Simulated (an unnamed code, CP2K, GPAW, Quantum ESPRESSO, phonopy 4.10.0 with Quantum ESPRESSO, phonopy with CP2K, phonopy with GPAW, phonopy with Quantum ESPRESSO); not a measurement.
## TlSbS3 (Pm-3m): modes at Γ in several programs

Wanted: relaxed cell and Γ modes of TlSbS3 (Pm-3m), from more than one program.

Calculated with Quantum ESPRESSO 7.5; DFT PBE, plane waves, GBRV ultrasoft pseudopotentials (first level).

The structure was built from a prototype and need not be the compound's stable phase.

## Step 1: The structure

Symmetry: Pm-3m, No. 221, cubic system. The conventional cell has a = 4.782 Å, b = 4.782 Å, c = 4.782 Å, α = 90.00°, β = 90.00°, γ = 90.00°. Nearest to Tl lie 12 S at 3.38 Å. Nearest to Sb lie 6 S at 2.39 Å. Nearest to S lie 2 Sb at 2.39 Å. Farther neighbours and most contacts between anions are not listed.

## Step 2: A first look

A cheap run with smearing and empty bands tells whether the crystal has a gap, which sets the smearing width and the k meshes later on.

This step: DFT PBE, scalar-relativistic, plane waves, PAW; PAW set soft_1 (unnamed code).

input.yaml reads:

```yaml
crystal:
  lattice:
    - [4.7824, 0.0, 0.0]
    - [0.0, 4.7824, 0.0]
    - [0.0, 0.0, 4.7824]
  atoms:
    - { symbol: Tl, position: [0.0, 0.0, 0.0] }
    - { symbol: Sb, position: [0.5, 0.5, 0.5] }
    - { symbol: S, position: [0.5, 0.5, 0.0] }
    - { symbol: S, position: [0.5, 0.0, 0.5] }
    - { symbol: S, position: [0.0, 0.5, 0.5] }
kpoints:
  mp_grid: { grid: [4, 4, 4] }
hamiltonian:
  xc: pbe
  pseudopotentials: { kind: paw, paw: { folder: soft_1 } }
scf:
  occupations: { method: gaussian, width: 0.1 }
output:
  forces: true
  stress: true
  eigenvalues: true
```

Command:

```sh
> dft run input.yaml --threads 4 --pin off --max-ram 9216MiB --backend cpu --events-out ev --progress --plain --runs-dir out
```

Numbers of over 12 decimals in the logs are rounded to 6 here.

Output:

```text
Engine: dft, aarch64-unknown-linux-gnu
Pseudopotentials: kind: paw
Pseudopotential: Tl, paw, valence charge 13, recommended cutoff 420 eV (normal), soft_1/Tl.paw
Pseudopotential: Sb, paw, valence charge 15, recommended cutoff 420 eV (normal), soft_1/Sb.paw
Pseudopotential: S, paw, valence charge 6, recommended cutoff 420 eV (normal), soft_1/S.paw
Functional definition: PBE
  parameter kappa = 0.804
  parameter beta = 0.066725
  exchange = pbe_x(kappa = kappa, mu = beta*pi^2/3)
  correlation = pbe_c(beta = beta)
Crystal: 5 atoms, lattice volume = 109.380 Å³
Basis set: ecut = 420 eV, 2103 PW (Γ), exchange–correlation on 64×64×64 points (8 copies of the dense FFT grid, shifted against one another)
Bands: 28, of which v1, the nominal top of the filled ones, is band 23 counted from 1 (22 counted from 0)
Symmetry: 48 space group operations
Space group: Pm-3m (ITA 221), of the structure as read, at distance tolerance 4.8e-5 Å
[...]
--- Forces (eV/Å), atoms counted from 1 ---
  atom   1  Tl    -0.00000000     0.00000000     0.00000000
  atom   2  Sb     0.00000000    -0.00000000     0.00000000
  atom   3  S      0.00000000    -0.00000000     0.00000000
  atom   4  S     -0.00000000    -0.00000000     0.00000000
  atom   5  S      0.00000000    -0.00000000    -0.00000000
  max |Σ_I F_I| component: 6.05e-29 eV/Å
--- Stress (GPa, compression-positive) ---
       13.056885       0.000000       0.000000
        0.000000      13.056885       0.000000
        0.000000       0.000000      13.056885
  P = ⅓ Tr σ = 13.0569 GPa (130.569 kbar)
--- Band table (eV; the first three rows and the last of 10) ---
  k-point 0: bands = [... 19 lower, 7.0600, 7.0600, 7.2630, 7.2630, 7.2630, 13.6334, 13.6334, 13.6334, ... 1 higher]
  k-point 1: bands = [... 19 lower, 6.6545, 7.0833, 7.2970, 7.2970, 8.4350, 12.5889, 13.6641, 13.6641, ... 1 higher]
  k-point 2: bands = [... 19 lower, 6.9208, 7.4186, 7.4186, 7.4789, 8.9855, 11.8410, 12.1328, 13.3329, ... 1 higher]
  k-point 9: bands = [... 19 lower, 6.7061, 8.7044, 8.7044, 8.7044, 10.0710, 10.0710, 10.0710, 13.6793, ... 1 higher]
[key lines of the parts left out:]
SCF converged after 8 iterations
Free energy (F): -20635.908500 eV
Fermi energy:    8.435017 eV
```

Wall time 0.79 s (4 threads of Arm Neoverse V1, shared host); peak memory 0.37 GiB; 2.6 s of CPU time.

Numbers from this step:

- pressure: 13.06 GPa
- volume per atom: 21.88 Å³
- gap on the k-mesh: 0 eV

No gap opens on this mesh, so smearing is kept; the start stands at 13 GPa.

## Step 3: Relaxing the cell, Quantum ESPRESSO PBE

A level has its own equilibrium cell, which is sought here; levels that aren't relaxed below take the first one's cell. Plane waves with GBRV ultrasoft potentials: the basis doesn't move with the atoms and converges with the cutoff.

This step: DFT PBE, plane waves, GBRV ultrasoft pseudopotentials (Quantum ESPRESSO 7.5).

relax.py reads:

```python
import os
import numpy as np
from ase.io import read, write
from ase.calculators.espresso import Espresso, EspressoProfile
from ase.constraints import FixSymmetry
from ase.optimize import BFGS
from ase.filters import FrechetCellFilter

def calculator(label):
    return Espresso(profile=EspressoProfile(command='mpirun -n 4 pw.x -nk 4', pseudo_dir=os.path.abspath('pseudo')), directory=label,
                    pseudopotentials={'Tl': 'Tl.upf', 'Sb': 'Sb.upf', 'S': 'S.upf'}, kpts=(8, 8, 8),
                    input_data=dict(ecutwfc=54.0, ecutrho=324.0, occupations='smearing', smearing='fd', degauss=0.00735, conv_thr=1e-10,
                                    mixing_beta=0.7, electron_maxstep=200, tprnfor=True, tstress=True, disk_io='none'))

atoms = read('POSCAR')
atoms.set_constraint(FixSymmetry(atoms, symprec=1e-3))
atoms.calc = calculator('relax')
opt = BFGS(FrechetCellFilter(atoms), trajectory='relax.traj')
if not opt.run(fmax=0.002, steps=80):
    raise RuntimeError('relaxation not converged')
print('cell', atoms.cell.cellpar().round(4), 'volume per atom', round(atoms.get_volume() / len(atoms), 4))
```

POSCAR reads:

```
Tl Sb S 
 1.0000000000000000
     4.7824000000000000    0.0000000000000000    0.0000000000000000
     0.0000000000000000    4.7824000000000000    0.0000000000000000
     0.0000000000000000    0.0000000000000000    4.7824000000000000
 Tl  Sb  S  
   1   1   3
Direct
  0.0000000000000000  0.0000000000000000  0.0000000000000000
  0.5000000000000000  0.5000000000000000  0.5000000000000000
  0.5000000000000000  0.5000000000000000  0.0000000000000000
  0.5000000000000000  0.0000000000000000  0.5000000000000000
  0.0000000000000000  0.5000000000000000  0.5000000000000000
```

Command:

```sh
> python relax.py
```

Output:

```text
[clock times left out]
Step          Energy          fmax
BFGS:    0    -5471.117983        1.822046
BFGS:    1    -5471.254167        1.641872
BFGS:    2    -5471.876702        0.467741
BFGS:    3    -5471.946490        0.097748
BFGS:    4    -5471.950759        0.008235
BFGS:    5    -5471.950882        0.000245
cell [ 5.1073  5.1073  5.1073 90.     90.     90.    ] volume per atom 26.645
```

Step by step:

```tsv
step	energy less that of the first step (eV)	volume (Å³)
1	0.0000	109.38
2	-0.1362	111.10
3	-0.7587	125.27
4	-0.8285	131.40
5	-0.8328	133.07
6	-0.8329	133.23
```

```tsv
conventional cell, symmetrised	before	after	change
a (Å)	4.782	5.107	+6.8 %
b (Å)	4.782	5.107	+6.8 %
c (Å)	4.782	5.107	+6.8 %
volume (Å³/atom)	21.88	26.65	+21.8 %
```

Final coordinates:

```
CELL_PARAMETERS angstrom
5.10735 0.00000 0.00000
0.00000 5.10735 0.00000
0.00000 0.00000 5.10735
ATOMIC_POSITIONS crystal
Tl 0.00000 0.00000 0.00000
Sb 0.50000 0.50000 0.50000
S 0.50000 0.50000 0.00000
S 0.50000 0.00000 0.50000
S 0.00000 0.50000 0.50000
```

Worked out from the results:

| Item | Value |
| --- | --- |
| volume per atom | 26.65 Å³ |

The cutoff is raised for this step, since the stress converges more slowly than the forces and a low one would shrink the cell.

## Step 4: Displaced cells, Quantum ESPRESSO PBE (own cell)

At the zone centre all cells move alike, so single atoms of the unit cell are moved, by 0.01 Å along the few directions that symmetry leaves unlike.

forces.py reads:

```python
import os
import numpy as np
from ase.io import read, write
from ase.calculators.espresso import Espresso, EspressoProfile
from glob import glob

def calculator(label):
    return Espresso(profile=EspressoProfile(command='mpirun -n 4 pw.x -nk 4', pseudo_dir=os.path.abspath('pseudo')), directory=label,
                    pseudopotentials={'Tl': 'Tl.upf', 'Sb': 'Sb.upf', 'S': 'S.upf'}, kpts=(8, 8, 8),
                    input_data=dict(ecutwfc=40.0, ecutrho=240.0, occupations='smearing', smearing='fd', degauss=0.00735, conv_thr=1e-10,
                                    mixing_beta=0.7, electron_maxstep=200, tprnfor=True, tstress=False, disk_io='none'))

forces = []
for name in sorted(glob('POSCAR-*')):
    atoms = read(name, format='vasp')
    atoms.calc = calculator(name.replace('POSCAR', 'disp'))
    forces.append(atoms.get_forces())
    print(name, 'energy', round(atoms.get_potential_energy(), 6), 'eV  largest force', round(float(abs(forces[-1]).max()), 5), 'eV/A', flush=True)
np.save('forces.npy', np.array(forces))
```

POSCAR reads:

```
Tl Sb S 
 1.0000000000000000
     5.1073482999999973    0.0000000000000000    0.0000000000000000
     0.0000000000000000    5.1073482999999973    0.0000000000000000
     0.0000000000000000    0.0000000000000000    5.1073482999999973
 Tl  Sb  S  
   1   1   3
Direct
  0.0000000000000000  0.0000000000000000  0.0000000000000000
  0.5000000000000000  0.5000000000000000  0.5000000000000000
  0.5000000000000000  0.5000000000000000  0.0000000000000000
  0.5000000000000000  0.0000000000000000  0.5000000000000000
  0.0000000000000000  0.5000000000000000  0.5000000000000000
```

displace.py reads:

```python
import phonopy
from phonopy.interface.calculator import read_crystal_structure, write_supercells_with_displacements

cell, info = read_crystal_structure('POSCAR', interface_mode='vasp')
ph = phonopy.Phonopy(cell, supercell_matrix=[1, 1, 1], primitive_matrix='P')
ph.generate_displacements(distance=0.01)
write_supercells_with_displacements('vasp', ph.supercell, ph.supercells_with_displacements)
ph.save('phonopy_disp.yaml')
print(len(ph.supercells_with_displacements), 'displaced supercells of', len(ph.supercell), 'atoms')
```

Command:

```sh
> python displace.py
> python forces.py
```

Output:

```text
POSCAR-001 energy -5471.903545 eV  largest force 0.00305 eV/A
POSCAR-002 energy -5471.903506 eV  largest force 0.02206 eV/A
POSCAR-003 energy -5471.903471 eV  largest force 0.02149 eV/A
```

The largest force components lie between 0.0031 and 0.022 eV/Å; forces this small want a tight SCF. The forces are taken at 40 Ry, well under the cutoff of the relaxation, so they carry a larger basis error.

## Step 5: From forces to phonons, Quantum ESPRESSO PBE (own cell)

Forces over shifts give the constants, symmetry fills in the rest, and the drift of the forces is removed so that the acoustic modes vanish at Γ.

phonons.py reads:

```python
import numpy as np
import phonopy

ph = phonopy.load('phonopy_disp.yaml', produce_fc=False, is_nac=False)
f = np.load('forces.npy')
ph.forces = f - f.mean(axis=1, keepdims=True)
ph.produce_force_constants()
ph.symmetrize_force_constants()
ph.run_qpoints([[0, 0, 0]])
print('THz', np.round(ph.qpoints.frequencies[0], 3))
ph.set_irreps([0, 0, 0], degeneracy_tolerance=0.05)
ph.show_irreps()
```

Command:

```sh
> python phonons.py
```

Output:

```text
THz [-3.092 -3.092 -3.092 -2.396 -2.396 -2.396 -0.622 -0.622 -0.622 -0.
  0.     0.     5.197  5.197  5.197]

-------------------------------
  Irreducible representations
-------------------------------
q-point: [0. 0. 0.]
Point group: m-3m
Point group at q-point: m-3m

Original rotation matrices:

     1         2         3         4         5         6
 --------  --------  --------  --------  --------  --------
  1  0  0  -1  0  0   0 -1  0   0  1  0  -1  0  0   1  0  0
  0  1  0   0 -1  0   1  0  0  -1  0  0   0 -1  0   0  1  0
  0  0  1   0  0 -1   0  0  1   0  0 -1   0  0  1   0  0 -1

     7         8         9        10        11        12
 --------  --------  --------  --------  --------  --------
  0  1  0   0 -1  0   1  0  0  -1  0  0   0 -1  0   0  1  0
 -1  0  0   1  0  0   0 -1  0   0  1  0  -1  0  0   1  0  0
  0  0  1   0  0 -1   0  0 -1   0  0  1   0  0 -1   0  0  1

    13        14        15        16        17        18
 --------  --------  --------  --------  --------  --------
 -1  0  0   1  0  0   0  1  0   0 -1  0   0  0  1   0  0 -1
  0  1  0   0 -1  0   1  0  0  -1  0  0   1  0  0  -1  0  0
  0  0 -1   0  0  1   0  0 -1   0  0  1   0  1  0   0 -1  0

    19        20        21        22        23        24
 --------  --------  --------  --------  --------  --------
  0  0  1   0  0 -1   0  0  1   0  0 -1   0  0  1   0  0 -1
  0 -1  0   0  1  0  -1  0  0   1  0  0   0  1  0   0 -1  0
  1  0  0  -1  0  0   0 -1  0   0  1  0  -1  0  0   1  0  0

    25        26        27        28        29        30
 --------  --------  --------  --------  --------  --------
  0  0 -1   0  0  1   0  0 -1   0  0  1   0  0 -1   0  0  1
  1  0  0  -1  0  0   0 -1  0   0  1  0  -1  0  0   1  0  0
  0 -1  0   0  1  0  -1  0  0   1  0  0   0  1  0   0 -1  0

    31        32        33        34        35        36
 --------  --------  --------  --------  --------  --------
  0  0 -1   0  0  1   0  1  0   0 -1  0   1  0  0  -1  0  0
[...]
37        38        39        40        41        42
 --------  --------  --------  --------  --------  --------
[...]
43        44        45        46        47        48
 --------  --------  --------  --------  --------  --------
[...]
Transformation matrix:

 1.000  0.000  0.000
 0.000  1.000  0.000
 0.000  0.000  1.000

Rotation matrices after transformation matrix:

     E         i        C4        S4       C4^2       sgh
 --------  --------  --------  --------  --------  --------
[...]
C4        S4       C4^2       sgh       C2        sgd
 --------  --------  --------  --------  --------  --------
[...]
C4^2       sgh       C2        sgd       C3        S6
 --------  --------  --------  --------  --------  --------
[...]
C2        sgd       C3        S6        C4        S4
 --------  --------  --------  --------  --------  --------
[...]
C3        S6        C2        sgd       C3        S6
 --------  --------  --------  --------  --------  --------
[...]
C4        S4        C3        S6        C4        S4
 --------  --------  --------  --------  --------  --------
[...]
0  1  0   0 -1  0   0  0  1   0  0 -1   0  0  1   0  0 -1
  1  0  0  -1  0  0   1  0  0  -1  0  0   0 -1  0   0  1  0

    C3        S6        C2        sgd       C3        S6
 --------  --------  --------  --------  --------  --------
  0 -1  0   0  1  0  -1  0  0   1  0  0   0 -1  0   0  1  0
  0  0  1   0  0 -1   0  0  1   0  0 -1   0  0 -1   0  0  1
 -1  0  0   1  0  0   0  1  0   0 -1  0   1  0  0  -1  0  0

    C2        sgd       C3        S6        C4        S4
 --------  --------  --------  --------  --------  --------
 -1  0  0   1  0  0   0  1  0   0 -1  0   1  0  0  -1  0  0
  0  0 -1   0  0  1   0  0 -1   0  0  1   0  0 -1   0  0  1
  0 -1  0   0  1  0  -1  0  0   1  0  0   0  1  0   0 -1  0

Character table:

  1 (  -3.092): T1u
    ( 3,   0.0) ( 3, 180.0) ( 1,   0.0) ( 1, 180.0) ( 1, 180.0) ( 1,   0.0)
    ( 1,   0.0) ( 1, 180.0) ( 1, 180.0) ( 1,   0.0) ( 1, 180.0) ( 1,   0.0)
    ( 1, 180.0) ( 1,   0.0) ( 1, 180.0) ( 1,   0.0) ( 0,   0.0) ( 0,   0.0)
    ( 1, 180.0) ( 1,   0.0) ( 0,   0.0) ( 0,   0.0) ( 1,   0.0) ( 1, 180.0)
    ( 0,   0.0) ( 0,   0.0) ( 1, 180.0) ( 1,   0.0) ( 0,   0.0) ( 0,   0.0)
    ( 1,   0.0) ( 1, 180.0) ( 0,   0.0) ( 0,   0.0) ( 1,   0.0) ( 1, 180.0)
    ( 0,   0.0) ( 0,   0.0) ( 1, 180.0) ( 1,   0.0) ( 0,   0.0) ( 0,   0.0)
    ( 1, 180.0) ( 1,   0.0) ( 0,   0.0) ( 0,   0.0) ( 1,   0.0) ( 1, 180.0)

  4 (  -2.396): T2u
    ( 3,   0.0) ( 3, 180.0) ( 1, 180.0) ( 1,   0.0) ( 1, 180.0) ( 1,   0.0)
    ( 1, 180.0) ( 1,   0.0) ( 1, 180.0) ( 1,   0.0) ( 1,   0.0) ( 1, 180.0)
    ( 1, 180.0) ( 1,   0.0) ( 1,   0.0) ( 1, 180.0) ( 0,   0.0) ( 0,   0.0)
    ( 1,   0.0) ( 1, 180.0) ( 0,   0.0) ( 0,   0.0) ( 1, 180.0) ( 1,   0.0)
    ( 0,   0.0) ( 0,   0.0) ( 1,   0.0) ( 1, 180.0) ( 0,   0.0) ( 0,   0.0)
    ( 1, 180.0) ( 1,   0.0) ( 0,   0.0) ( 0,   0.0) ( 1, 180.0) ( 1,   0.0)
    ( 0,   0.0) ( 0,   0.0) ( 1,   0.0) ( 1, 180.0) ( 0,   0.0) ( 0,   0.0)
    ( 1,   0.0) ( 1, 180.0) ( 0,   0.0) ( 0,   0.0) ( 1, 180.0) ( 1,   0.0)

  7 (  -0.622): T1u
[...]
10 (  -0.000): T1u
[...]
13 (   5.197): T1u
    ( 3,   0.0) ( 3, 180.0) ( 1,   0.0) ( 1, 180.0) ( 1, 180.0) ( 1,   0.0)
    ( 1,   0.0) ( 1, 180.0) ( 1, 180.0) ( 1,   0.0) ( 1, 180.0) ( 1,   0.0)
    ( 1, 180.0) ( 1,   0.0) ( 1, 180.0) ( 1,   0.0) ( 0,   0.0) ( 0,   0.0)
    ( 1, 180.0) ( 1,   0.0) ( 0,   0.0) ( 0,   0.0) ( 1,   0.0) ( 1, 180.0)
    ( 0,   0.0) ( 0,   0.0) ( 1, 180.0) ( 1,   0.0) ( 0,   0.0) ( 0,   0.0)
    ( 1,   0.0) ( 1, 180.0) ( 0,   0.0) ( 0,   0.0) ( 1,   0.0) ( 1, 180.0)
    ( 0,   0.0) ( 0,   0.0) ( 1, 180.0) ( 1,   0.0) ( 0,   0.0) ( 0,   0.0)
    ( 1, 180.0) ( 1,   0.0) ( 0,   0.0) ( 0,   0.0) ( 1,   0.0) ( 1, 180.0)
```

Numbers from this step:

* highest optical zone-centre mode (no LO-TO term): 173.4 cm⁻¹
* lowest optical zone-centre mode: -103.1 cm⁻¹

No LO-TO term; unit eigenvectors of the mass-weighted matrix. The modes at Γ (shares of kinetic energy by element, %) (negative means imaginary):

```tsv
mode	frequency (cm⁻¹)	symmetry	Tl %	Sb %	S %
1	-103.1	T1u	1	22	76
2	-103.1	T1u	1	22	76
3	-103.1	T1u	1	22	76
4	-79.9	T2u	0	0	100
5	-79.9	T2u	0	0	100
6	-79.9	T2u	0	0	100
7	-20.8	T1u	50	37	13
8	-20.8	T1u	50	37	13
9	-20.8	T1u	50	37	13
10	0.0	T1u	48	29	23
11	0.0	T1u	48	29	23
12	0.0	T1u	48	29	23
13	173.4	T1u	0	12	88
14	173.4	T1u	0	12	88
15	173.4	T1u	0	12	88
```

Displacements in mode 2 (-103.1 cm⁻¹), the largest set to 1:
```
Tl1  0.00 -0.02 -0.07
Sb2  0.00 -0.11 -0.39
S3   0.00  0.27 -0.03
S4   0.00 -0.01  1.00
S5   0.00  0.27  1.00
```

Displacements in mode 13 (173.4 cm⁻¹), the largest set to 1:
```
Tl1  0.00  0.00  0.00
Sb2 -0.19  0.00  0.00
S3  -0.13  0.00  0.00
S4  -0.13  0.00  0.00
S5   1.00  0.00  0.00
```

The lowest optical mode at Γ is imaginary, 103i cm⁻¹.

## Step 6: The level's own cell, GPAW PBE

A level has its own equilibrium cell, which is sought here; levels that aren't relaxed below take the first one's cell. Plane waves don't move with the atoms and converge with the cutoff; the PAW setups add fixed atomic parts.

This step: DFT PBE, scalar-relativistic, plane waves, GPAW PAW setups (GPAW 26.7.0).

relax.py reads:

```python
import os
import numpy as np
from ase.io import read, write
from gpaw import GPAW, PW, FermiDirac
from ase.constraints import FixSymmetry
from ase.optimize import BFGS
from ase.filters import FrechetCellFilter

def calculator(label):
    return GPAW(mode=PW(650), xc='PBE', kpts={'size': (8, 8, 8), 'gamma': True}, occupations=FermiDirac(0.1),
                convergence={'forces': 1e-4, 'density': 1e-7}, maxiter=200, txt=label + '.txt')

atoms = read('POSCAR')
atoms.set_constraint(FixSymmetry(atoms, symprec=1e-3))
atoms.calc = calculator('relax')
opt = BFGS(FrechetCellFilter(atoms), trajectory='relax.traj')
if not opt.run(fmax=0.002, steps=80):
    raise RuntimeError('relaxation not converged')
print('cell', atoms.cell.cellpar().round(4), 'volume per atom', round(atoms.get_volume() / len(atoms), 4))
```

POSCAR is that of step 4.

Command:

```sh
> mpirun -n 4 gpaw python relax.py
```

Output:

```text
[clock times left out]
Step          Energy          fmax
BFGS:    0      -18.812773        0.045656
BFGS:    1      -18.812836        0.043001
BFGS:    2      -18.813400        0.000500
cell [ 5.0959  5.0959  5.0959 90.     90.     90.    ] volume per atom 26.4663
cell [ 5.0959  5.0959  5.0959 90.     90.     90.    ] volume per atom 26.4663
cell [ 5.0959  5.0959  5.0959 90.     90.     90.    ] volume per atom 26.4663
cell [ 5.0959  5.0959  5.0959 90.     90.     90.    ] volume per atom 26.4663
```

Step by step:

```tsv
step	energy less that of the first step (eV)	volume (Å³)
1	0.0000	133.23
2	-0.0001	133.17
3	-0.0006	132.33
```

```tsv
conventional cell, symmetrised	before	after	change
a (Å)	5.107	5.096	-0.2 %
b (Å)	5.107	5.096	-0.2 %
c (Å)	5.107	5.096	-0.2 %
volume (Å³/atom)	26.65	26.47	-0.7 %
```

Final coordinates:

```xyz
5
Lattice="5.0959 0.0000 0.0000 0.0000 5.0959 0.0000 0.0000 0.0000 5.0959" Properties=species:S:1:pos:R:3 pbc="T T T"
Tl    0.0000    0.0000    0.0000
Sb    2.5480    2.5480    2.5480
S     2.5480    2.5480    0.0000
S     2.5480    0.0000    2.5480
S     0.0000    2.5480    2.5480
```

Numbers from this step:

```
volume per atom : 26.47 Å³
```

Its volume is 0.7 % below that of the first level. The cutoff is raised for this step, since the stress converges more slowly than the forces and a low one would shrink the cell.

(Continued in part 2 of 3.)

[Host names and launcher messages were left out of these logs when they were recorded.]

[Logs are printed without paths, hosts, clocks, repeated set-up lines and the standing remarks that a program may print on its own settings, such as how far it seeks lower states.]

[Hosts, paths, dates, database ids (printed as entryN), source tags and the programs' standing remarks are cut or masked in the printed files.]
